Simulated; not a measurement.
# What other settings do to the phonons of BaPbS3 (model cell, started as cubic perovskite with Pb in the octahedra)

Wanted: the effect of changed and faulty phonon settings on BaPbS3 (model cell, started as cubic perovskite with Pb in the octahedra).

Program: an electronic-structure code. Level of theory: DFT PBEsol, scalar-relativistic, plane waves, PAW; PAW set soft_1. Results are calculated unless marked as measured.

The structure was built from a prototype and need not be the compound's stable phase.

### Step 1. The structure

It takes space group Pm-3m (No. 221, cubic). Conventional cell: a = 5.156 Å, b = 5.156 Å, c = 5.156 Å, α = 90.00°, β = 90.00°, γ = 90.00°. Nearest to Ba lie 12 S at 3.65 Å. Nearest to Pb lie 6 S at 2.58 Å. Nearest to S lie 2 Pb at 2.58 Å and 4 Ba at 3.65 Å. Farther neighbours and most contacts between anions are not listed.

Structure file:

```cif
data_structure
_symmetry_space_group_name_H-M 'P 1'
_symmetry_Int_Tables_number 1
_cell_length_a 5.1560
_cell_length_b 5.1560
_cell_length_c 5.1560
_cell_angle_alpha 90.000
_cell_angle_beta 90.000
_cell_angle_gamma 90.000
_cell_volume 137.07
loop_
_atom_site_label
_atom_site_type_symbol
_atom_site_fract_x
_atom_site_fract_y
_atom_site_fract_z
_atom_site_occupancy
Ba1 Ba 0.00000 0.00000 0.00000 1
Pb2 Pb 0.50000 0.50000 0.50000 1
S3 S 0.50000 0.50000 0.00000 1
S4 S 0.50000 0.00000 0.50000 1
S5 S 0.00000 0.50000 0.50000 1
```

### Step 2. Modes at Γ

The cell comes from relaxations at this level that are not shown. The zone centre comes first: it holds the modes that light can see, as far as symmetry allows. No field response is asked, since the mesh shows no gap.

Input file input.yaml:

```yaml
crystal:
  lattice:
    - [5.1559839981, 0.0, 0.0]
    - [0.0, 5.1559839981, 0.0]
    - [0.0, 0.0, 5.1559839981]
  atoms:
    - { symbol: Ba, position: [0.0, 0.0, 0.0] }
    - { symbol: Pb, position: [0.5, 0.5, 0.5] }
    - { symbol: S, position: [0.5, 0.5, 0.0] }
    - { symbol: S, position: [0.5, 0.0, 0.5] }
    - { symbol: S, position: [0.0, 0.5, 0.5] }
kpoints:
  mp_grid: { grid: [8, 8, 8] }
hamiltonian:
  xc: pbesol
  pseudopotentials: { kind: paw, paw: { folder: soft_1 }, xc_functional: pbe }
scf:
  occupations: { method: methfessel_paxton, width: 0.2 }
output:
  eigenvalues: true
phonons:
  method: dfpt
```

The run is started by

```console
> dft run input.yaml --threads 4 --pin off --max-ram 16384MiB --backend cpu --events-out ev --progress --plain --runs-dir out
```

Numbers of over 12 decimals in the logs are rounded to 6 here.

The program printed:

```text
zone centre: on kpoints.mp_grid the ground state, and the responses unless they are solved on pairs of k-points, stand on 125 of the mesh's 512 k-points, reduced under 8 symmetry operations, with k and −k counted as one. Each operation leaves every solved displacement unchanged or reverses it
Engine: dft, aarch64-unknown-linux-gnu
Pseudopotentials: kind: paw
Pseudopotential: Ba, paw, valence charge 10, recommended cutoff 420 eV (normal), soft_1/Ba.paw
Pseudopotential: Pb, paw, valence charge 14, recommended cutoff 420 eV (normal), soft_1/Pb.paw
Pseudopotential: S, paw, valence charge 6, recommended cutoff 420 eV (normal), soft_1/S.paw
Functional definition: PBEsol
  exchange = pbesol_x
  correlation = pbesol_c
Crystal: 5 atoms, lattice volume = 137.068 Å³
Basis set: ecut = 420 eV, 2721 PW (Γ), exchange–correlation on 72×72×72 points (8 copies of the dense FFT grid, shifted against one another)
Bands: 26, of which v1, the nominal top of the filled ones, is band 21 counted from 1 (20 counted from 0)
Symmetry: 48 space group operations
k-points: 125 of 512 (irreducible under 8 space group operations)
Non-local potential: Ba, projectors of the file, l = 0: 3, l = 1: 2, l = 2: 2, l = 3: 2
Non-local potential: Pb, projectors of the file, l = 0: 2, l = 1: 2, l = 2: 2, l = 3: 1
Non-local potential: S, projectors of the file, l = 0: 2, l = 1: 2, l = 2: 1
PAW form: soft (Blöchl's): semilocal exchange-correlation on the pseudo side does not see the compensation charge
PAW frozen core: Ba, regenerated for the run's functional, and the local potential with it (the file was generated under x = pbe(κ = 0.804, μ = 0.219515), c = pbe(β = 0.066725))
PAW frozen core: Pb, regenerated for the run's functional, and the local potential with it (the file was generated under x = pbe(κ = 0.804, μ = 0.219515), c = pbe(β = 0.066725))
PAW frozen core: S, regenerated for the run's functional, and the local potential with it (the file was generated under x = pbe(κ = 0.804, μ = 0.219515), c = pbe(β = 0.066725))
PAW one-centre angular grid: Ba, 194 points (default); XC on 64 Gauss nodes
PAW one-centre angular grid: Pb, 590 points (default); XC on 64 Gauss nodes
PAW one-centre angular grid: S, 110 points (default); XC on 64 Gauss nodes
Initial density: superposition of atomic densities (chi_scale 0.1, normalization cell, long waves kept (reshape's long-wave potential 0.00 eV rms))
Initial wavefunctions: pseudopotential atomic-orbital guess
Functional: x = pbesol(κ = 0.804, μ = 0.123457), c = pbesol(β = 0.046)
SCF iter   1: F=—  HF=-20280.338677 eV  |F-HF|=—  |Δ(HF+E_count)|=         —  Δρ=3.34e-2  dr2=4.99e0  ethr=3.10e-3  ⟨swp⟩=11.1  Hψ=21208  notcnv=0
preconditioner: auto → Kerker (q_TF=auto, 2.240 Å⁻¹)  [metal: Δε(μ)=0.065 eV  Ē_g=11.184 eV  σ=0.200 eV  W_gap=0.27  n_scr=26 (ndim 8)  ℏωp=20.1 eV  f_vac=0.000  D(μ)=2.60/eV (n_scr^D=18)]
SCF iter   2: F=—  HF=-20279.256210 eV  |F-HF|=—  |Δ(HF+E_count)|=    1.08e0  S|Δr|=    0.00e0  Δρ=2.07e-2  dr2=2.21e0  ethr=3.10e-3  ⟨swp⟩=3.2  Hψ=7391  notcnv=0  defer=98
SCF iter   3: F=—  HF=-20278.463545 eV  |F-HF|=—  |Δ(HF+E_count)|=   7.93e-1  S|Δr|=    0.00e0  Δρ=5.74e-3  dr2=2.02e-1  ethr=3.10e-3  ⟨swp⟩=4.9  Hψ=8171  notcnv=0  defer=99
SCF iter   4: F=—  HF=-20278.391933 eV  |F-HF|=—  |Δ(HF+E_count)|=   7.16e-2  S|Δr|=    0.00e0  Δρ=2.57e-3  dr2=1.85e-2  ethr=4.82e-4  ⟨swp⟩=5.0  Hψ=7546  notcnv=0  defer=81
SCF iter   5: F=—  HF=-20278.388308 eV  |F-HF|=—  |Δ(HF+E_count)|=   3.63e-3  S|Δr|=    0.00e0  Δρ=6.81e-4  dr2=1.11e-3  ethr=4.40e-5  ⟨swp⟩=2.4  Hψ=5154  notcnv=0  defer=70
SCF iter   6: F=—  HF=-20278.388388 eV  |F-HF|=—  |Δ(HF+E_count)|=   8.05e-5  S|Δr|=    0.00e0  Δρ=1.52e-4  dr2=4.85e-5  ethr=2.64e-6  ⟨swp⟩=2.2  Hψ=5124  notcnv=0  defer=66
SCF iter   7: F=—  HF=-20278.388421 eV  |F-HF|=—  |Δ(HF+E_count)|=   3.30e-5  S|Δr|=    0.00e0  Δρ=3.30e-5  dr2=1.47e-6  ethr=1.16e-7  ⟨swp⟩=2.0  Hψ=5245  notcnv=0  defer=66
SCF iter   8: F=—  HF=-20278.388425 eV  |F-HF|=—  |Δ(HF+E_count)|=   4.11e-6  S|Δr|=    0.00e0  Δρ=8.83e-6  dr2=1.62e-7  ethr=3.50e-9  ⟨swp⟩=2.1  Hψ=5494  notcnv=0  defer=68
SCF iter   9: F=—  HF=-20278.388425 eV  |F-HF|=—  |Δ(HF+E_count)|=   2.03e-7  S|Δr|=    0.00e0  Δρ=3.20e-6  dr2=1.91e-8  ethr=3.85e-10  ⟨swp⟩=2.0  Hψ=5558  notcnv=0  defer=68
SCF iter  10: F=—  HF=-20278.388425 eV  |F-HF|=—  |Δ(HF+E_count)|=   8.89e-9  S|Δr|=    0.00e0  Δρ=1.47e-6  dr2=2.75e-9  ethr=4.56e-11  ⟨swp⟩=2.1  Hψ=5422  notcnv=0  defer=68
SCF iter  11: F=—  HF=-20278.388425 eV  |F-HF|=—  |Δ(HF+E_count)|=  2.98e-10  S|Δr|=    0.00e0  Δρ=3.22e-7  dr2=1.65e-10  ethr=6.55e-12  ⟨swp⟩=2.0  Hψ=5557  notcnv=0  defer=68
SCF iter  12: F=-20278.388425 eV  HF=-20278.388425 eV  |F-HF|=7.28e-12  |Δ(HF+E_count)|=  4.73e-11  S|Δr|=    0.00e0  Δρ=4.47e-8  dr2=2.61e-12  ethr=1.00e-12  ⟨swp⟩=15.0  Hψ=28852  notcnv=0
the search or the solves at the SCF's close seem to have found levels that the self-consistency loop had missed (the run counts 1). By its estimate they hold under 1e-12 electrons; where the run keeps them, the occupations were computed again with them
SCF 1 converged in 12 iterations: F = -20278.388425 eV  dr2 = 2.61e-12
  greatest PAW one-centre occupation: 0.980 electrons in one spin orbital (limit 2), on the Pb atom at site 1 (counted from 0), in its partial waves of l = 2
DFPT response loops at Γ: preconditioner auto → Kerker (q_TF=auto, 2.240 Å⁻¹) (partly filled bands, converged f_vac=0.000); β = 1.00, the filter's whole step (`scf.mixing.beta` (0.50) is not read by the response loops under this deck's `scf.mixing.preconditioner`; to damp them name `kerker` or `kerker_dos`, under which they read `scf.mixing.beta`, and type it under 1.00, their step now; both keys bind the ground state too); Broyden in place of MSR1
SCF converged after 12 iterations
Stability not checked: this state was not tested for a lower state beside it, because cold or Methfessel-Paxton smearing, or corrected tetrahedra, fill the levels in a way that the test cannot read (fill_not_monotonic; see scf.lower_state_search)
Free energy (F): -20278.388425 eV
Harris-Foulkes:  -20278.388425 eV  (|F-HF|=7.28e-12)
Internal energy: -20278.384702 eV  (E = F + TS)
E sigma→0 (E₀):  -20278.387495 eV
Entropy (-TS):   -0.003723 eV (-0.745 meV/atom)
Fermi energy:    6.564651 eV
--- Per-component energies (eV) ---
  E_band       = -126.272683
  E_kinetic    = 768.260257
  E_local      = -2074.851326  (includes V_loc(G=0)·N_el)
  E_nonlocal   = 508.979246
  E_hartree    = 766.807277
  E_xc         = -661.662916
  E_vxc        = -510.376702  (∫ρ·V_xc dr)
  E_paw        = -17136.061753  (= ΣΔE_a)
  E_vpaw       = -351.898740  (= ΣTr[D̂ρ^β])
  E_aug_tail   = -0.000010  (compensation charges beyond the density's cutoff)
  E_ewald      = -2450.254934
  E_core_change = 0.399456  (= ΣΔE_core)
  E_smearing   = -0.003723  (= −TS)
  E_closure    = 0.000000  (closes the sum)
  Σ components = -20278.388425   (vs F -20278.388425, Δ=0.00e0)
--- Band table (eV; the first three rows and the last of 125) ---
  k-point 0: bands = [... 17 lower, 5.7340, 5.7340, 6.0499, 6.0499, 6.0499, 9.6765, 9.6765, 10.0654, ... 1 higher]
  k-point 1: bands = [... 17 lower, 5.6768, 5.6768, 5.9938, 6.0001, 6.0001, 9.8203, 9.9108, 10.3507, ... 1 higher]
  k-point 2: bands = [... 17 lower, 5.5523, 5.5523, 5.8787, 5.8787, 6.1658, 10.2201, 10.4869, 10.6330, ... 1 higher]
  k-point 124: bands = [... 17 lower, 6.2989, 6.8070, 6.8070, 6.8070, 9.5695, 9.5695, 9.5695, 10.7287, ... 1 higher]
--- Phonons (Γ-DFPT): 4 representative perturbations + reference, on 125 of 512 k-points (Σ response iterations 12) ---
  k mesh reduced under 8 symmetry operations, with k and −k counted as one. Each operation leaves every solved displacement unchanged or reverses it
  ASR residual: 4.615e-5 → 0.000e0 eV/Å²; symmetrization residual: 1.172e-5 eV/Å²
  ASR residual per site (eV/Å²): 4.62e-5 4.18e-5 6.18e-6 6.18e-6 6.18e-6
  Γ frequencies (cm⁻¹): -69.29 -69.29 -69.29 -54.14 -54.14 -54.14 0.00 0.00 0.00 34.81 34.81 34.81 317.12 317.12 317.12
  non-analytic LO–TO correction: not included (Born effective charges unavailable; polar crystals: no LO–TO splitting at Γ)
```

Run time: 51 s. Hardware: 4 threads of Arm Neoverse V2, shared host; peak memory 1.7 GiB; 3.2 min of CPU time.

In the SCF lines HF is the Harris–Foulkes energy and dr2 the Hartree energy of the density residual, in eV; the loop may stop once dr2 is under the threshold and the program's other checks hold. Hψ counts applications of the Hamiltonian.

Numbers from this step:

```
volume per atom                                         : 27.41 Å³
gap on the k-mesh                                       : 0 eV
sum-rule residual before enforcement                    : 4.62e-5 eV/Å²
point group                                             : m-3m
highest optical mode at the zone centre (no LO-TO term) : 317.1 cm⁻¹
lowest optical zone-centre mode                         : -69.29 cm⁻¹
```

Patterns of degenerate modes are one choice out of their space. Modes at Γ, with each element's share of the kinetic energy (negative means imaginary):

```csv
mode,frequency (cm⁻¹),symmetry,Ba %,Pb %,S %
1,-69.3,T1u,16,4,80
2,-69.3,T1u,16,4,80
3,-69.3,T1u,16,4,80
4,-54.1,T2u,0,0,100
5,-54.1,T2u,0,0,100
6,-54.1,T2u,0,0,100
7,0.0,acoustic,31,47,22
8,0.0,acoustic,31,47,22
9,0.0,acoustic,31,47,22
10,34.8,T1u,53,41,6
11,34.8,T1u,53,41,6
12,34.8,T1u,53,41,6
13,317.1,T1u,0,8,92
14,317.1,T1u,0,8,92
15,317.1,T1u,0,8,92
```

Displacements in mode 3 (-69.3 cm⁻¹), the largest set to 1:
```
Ba1 -0.06 -0.04 -0.31
Pb2 -0.02 -0.01 -0.12
S3   0.20  0.12  0.12
S4   0.20  0.01  1.00
S5   0.02  0.12  1.00
```

Displacements in mode 14 (317.1 cm⁻¹), the largest set to 1:
```
Ba1 -0.01  0.00  0.00
Pb2 -0.12  0.00  0.00
S3  -0.11  0.00  0.00
S4  -0.11  0.00  0.00
S5   1.00  0.00  0.00
```

Before it was imposed, the acoustic sum rule was missed by 4.6e-5 eV/Å². Small misses are needed for a sound result but don't prove that mesh and cutoff are converged. The lowest optical mode is imaginary, 69.3i cm⁻¹, so the energy falls along it.

### Step 3. Phonons on a q mesh

Stability and thermal properties need the whole zone. Linear response on a 2×2×2 q mesh gives force constants as far as a supercell of that size would.

Changes to input.yaml since step 2:

```diff
@@ -22 +22,8 @@
   method: dfpt
+  qmesh: [2, 2, 2]
+  temperatures: { t_max: 1000, t_step: 50 }
+  qpath:
+    path:
+      - [[0.0, 0.0, 0.0], [0.0, 0.5, 0.0], [0.5, 0.5, 0.0], [0.0, 0.0, 0.0], [0.5, 0.5, 0.5], [0.0, 0.5, 0.0]]
+      - [[0.5, 0.5, 0.5], [0.5, 0.5, 0.0]]
+    npoints: 10
```

The program printed:

```text
[...]
Crystal: 5 atoms, lattice volume = 137.068 Å³
Basis set: ecut = 420 eV, 2721 PW (Γ), exchange–correlation on 72×72×72 points (8 copies of the dense FFT grid, shifted against one another)
Bands: 26, of which v1, the nominal top of the filled ones, is band 21 counted from 1 (20 counted from 0)
Symmetry: 48 space group operations
k-points: 35 of 512
[...]
SCF iter   1: F=—  HF=-20280.338826 eV  |F-HF|=—  |Δ(HF+E_count)|=         —  Δρ=3.34e-2  dr2=4.99e0  ethr=3.10e-3  ⟨swp⟩=11.6  Hψ=5984  notcnv=0
[...]
SCF iter  12: F=-20278.388425 eV  HF=-20278.388425 eV  |F-HF|=1.09e-11  |Δ(HF+E_count)|=  5.09e-11  S|Δr|=    0.00e0  Δρ=4.40e-8  dr2=2.64e-12  ethr=1.00e-12  ⟨swp⟩=14.3  Hψ=7795  notcnv=0
[...]
SCF 1 converged in 12 iterations: F = -20278.388425 eV  dr2 = 2.64e-12
[...]
iter 1 solved again at ethr=3.14e-7 eV; its pass at ethr=3.10e-3 eV (dr2=1.32e-4 eV) is discarded
SCF iter   1: F=—  HF=-20278.388427 eV  |F-HF|=—  |Δ(HF+E_count)|=         —  Δρ=1.42e-6  dr2=2.10e-9  ethr=3.14e-7  ⟨swp⟩=4.2  Hψ=8127  notcnv=0
eigensolver tolerance schedule: the retry pair's looser diagonalisation over-reported the residual by 62671.20 of it (diagonalisation noise at an unbounded share of the residual, at the tolerance the schedule requests for it); recorded, not acted on — ethr = c·dr2/N_el stays at c = 1.0e-1
[...]
SCF iter   2: F=—  HF=-20278.388425 eV  |F-HF|=—  |Δ(HF+E_count)|=   1.83e-6  S|Δr|=    0.00e0  Δρ=6.87e-7  dr2=4.54e-10  ethr=5.01e-12  ⟨swp⟩=4.7  Hψ=2817  notcnv=0
[...]
SCF iter   6: F=-20278.388425 eV  HF=-20278.388425 eV  |F-HF|=0.00e0  |Δ(HF+E_count)|=    0.00e0  S|Δr|=    0.00e0  Δρ=7.15e-8  dr2=5.22e-12  ethr=1.00e-12  ⟨swp⟩=4.7  Hψ=2752  notcnv=0
SCF 2 converged in 6 iterations: F = -20278.388425 eV  dr2 = 5.22e-12
phonons: the bands overlap, so this run is a metal and interpolates without the dipole-dipole term. If the crystal is really an insulator or semiconductor, its LO-TO splitting is missing
NSCF: frozen V_eff on 35 k-points
WARN: eigensolver did not converge in 2 slots of this pass, the one above among them; of largest residual over every band (k=12): 1 band(s) unlocked (lowest unlocked band 25, counted from 0; max residual 7.46e-3 eV among the unlocked bands, 7.46e-3 eV over every band); of lowest unlocked band (k=12): band 25
[...]
DFPT response loops at q = (0, 0, 0) (fractional): preconditioner auto → Kerker (q_TF=auto, 2.240 Å⁻¹) (partly filled bands, converged f_vac=0.000); β = 1.00, the filter's whole step (`scf.mixing.beta` (0.50) is not read by the response loops under this deck's `scf.mixing.preconditioner`; to damp them name `kerker` or `kerker_dos`, under which they read `scf.mixing.beta`, and type it under 1.00, their step now; both keys bind the ground state too); Broyden in place of MSR1
[...]
SCF converged after 12 iterations
[...]
Free energy (F): -20278.388425 eV
[...]
Internal energy: -20278.384702 eV  (E = F + TS)
E sigma→0 (E₀):  -20278.387495 eV
Entropy (-TS):   -0.003723 eV (-0.745 meV/atom)
Fermi energy:    6.564651 eV
[...]
--- Band table (eV; the first three rows and the last of 35) ---
  k-point 0: bands = [... 17 lower, 5.7340, 5.7340, 6.0499, 6.0499, 6.0499, 9.6765, 9.6765, 10.0654, ... 1 higher]
  k-point 1: bands = [... 17 lower, 5.6768, 5.6768, 5.9938, 6.0001, 6.0001, 9.8203, 9.9108, 10.3507, ... 1 higher]
  k-point 2: bands = [... 17 lower, 5.5523, 5.5523, 5.8787, 5.8787, 6.1658, 10.2201, 10.4869, 10.6330, ... 1 higher]
  k-point 34: bands = [... 17 lower, 6.2989, 6.8070, 6.8070, 6.8070, 9.5695, 9.5695, 9.5695, 10.7287, ... 1 higher]
--- Phonons (Γ-DFPT): 4 representative perturbations + reference (Σ response iterations 12) ---
  ASR residual: 4.610e-5 → 0.000e0 eV/Å²; symmetrization residual: 1.196e-5 eV/Å²
  ASR residual per site (eV/Å²): 4.61e-5 2.66e-5 5.21e-6 5.21e-6 5.21e-6
[...]
--- Phonons (arbitrary-q DFPT): 4 irreducible q on the 2×2×2 mesh ---
  q = [0.0000, 0.0000, 0.0000] (star 1, of the zone-centre solve; hermiticity 2.25e-6, symmetrization 1.08e-12): -69.29 -69.29 -69.29 -54.14 -54.14 -54.14 -0.00 -0.00 0.00 34.81 34.81 34.81 317.12 317.12 317.12
  q = [0.0000, 0.0000, -0.5000] (star 3, 9 solved perturbations in 975 linear systems a pass and spin channel, the states on 125 of 512 k-point pairs; hermiticity 2.41e-6, symmetrization 3.68e-8): -52.10 -52.10 -43.26 -42.23 -42.23 25.22 25.22 30.19 35.80 35.80 52.73 125.68 273.49 321.03 321.03
[...]
sum rule: each row above includes the acoustic sum rule's correction from the zone centre's row sums; it moved no ω² by more than (0.30 cm⁻¹)²
  mesh force constants: q→R imaginary residual 3.76e-18; ASR residual 4.610e-5 → 0.000e0 eV/Å²; symmetrization residual 1.243e-14 eV/Å²
  interpolated dispersion: 62 rows × 15 modes
  density of states and harmonic sums: on the 12×12×12 q-mesh, interpolated from the force constants of a 2×2×2 supercell (no non-analytic term)
  largest difference from the sums on the solved wave vectors: F 9.38e-2 eV, S 1.35e-4 and C_V 4.10e-5 eV/K
  zero-point energy: 0.082832 eV/cell   skipped modes (ω ≤ 0): 472, of them read as no rigid motion or as one in doubt: 469 (5.523e0 modes/cell left out, lowest -103.44 cm⁻¹)   left out of the sums: 3.68e-1 of the cell's modes: C_V's classical limit lies that fraction below 3 k_B per atom; for a crystal, a wire or a layer, F and S can be off by more, and a phonons.interpolated_qmesh denser along its periods is the remedy for the sampling
```

The job ended after 3.7 min (4 threads; peak memory 1.4 GiB).

Numbers from this step:

* sum-rule residual before enforcement: 4.61e-5 eV/Å²
* lowest frequency on the path: -103.4 cm⁻¹
* highest frequency on the path or at a solved wavevector: 324.9 cm⁻¹
* lowest mode on the q mesh (acoustic modes at Γ apart): -103.4 cm⁻¹

Frequencies (cm⁻¹) solved at each irreducible wavevector; negative means imaginary. Frequencies by wavevector, by row:

| q in reciprocal lattice units | star | mode 1 | mode 2 | mode 3 | mode 4 | mode 13 | mode 14 | mode 15 |
| --- | --- | --- | --- | --- | --- | --- | --- | --- |
| 0 0 0 | 1 | -69.3 | -69.3 | -69.3 | -54.1 | 317.1 | 317.1 | 317.1 |
| 0 0 -0.5 | 3 | -52.1 | -52.1 | -43.3 | -42.2 | 273.5 | 321 | 321 |
| 0 -0.5 -0.5 | 3 | -94.6 | -69.7 | -69.7 | -16.4 | 274.4 | 291.2 | 324.9 |
| -0.5 -0.5 -0.5 | 1 | -103.4 | -103.4 | -103.4 | -55 | 273.7 | 273.7 | 323.4 |

Symmetry leaves 4 wavevectors to solve. The lowest mode among them, the acoustic zeros apart, lies at q = (-0.5, -0.5, -0.5) and is imaginary, 103.4i cm⁻¹, so the energy falls along it.

(Continued in part 2 of 2.)

[Logs are printed without paths, hosts, clocks, repeated set-up lines and the standing remarks that a program may print on its own settings, such as how far it seeks lower states.]

[Hosts, paths, dates, database ids (printed as entryN), source tags and the programs' standing remarks are cut or masked in the printed files.]
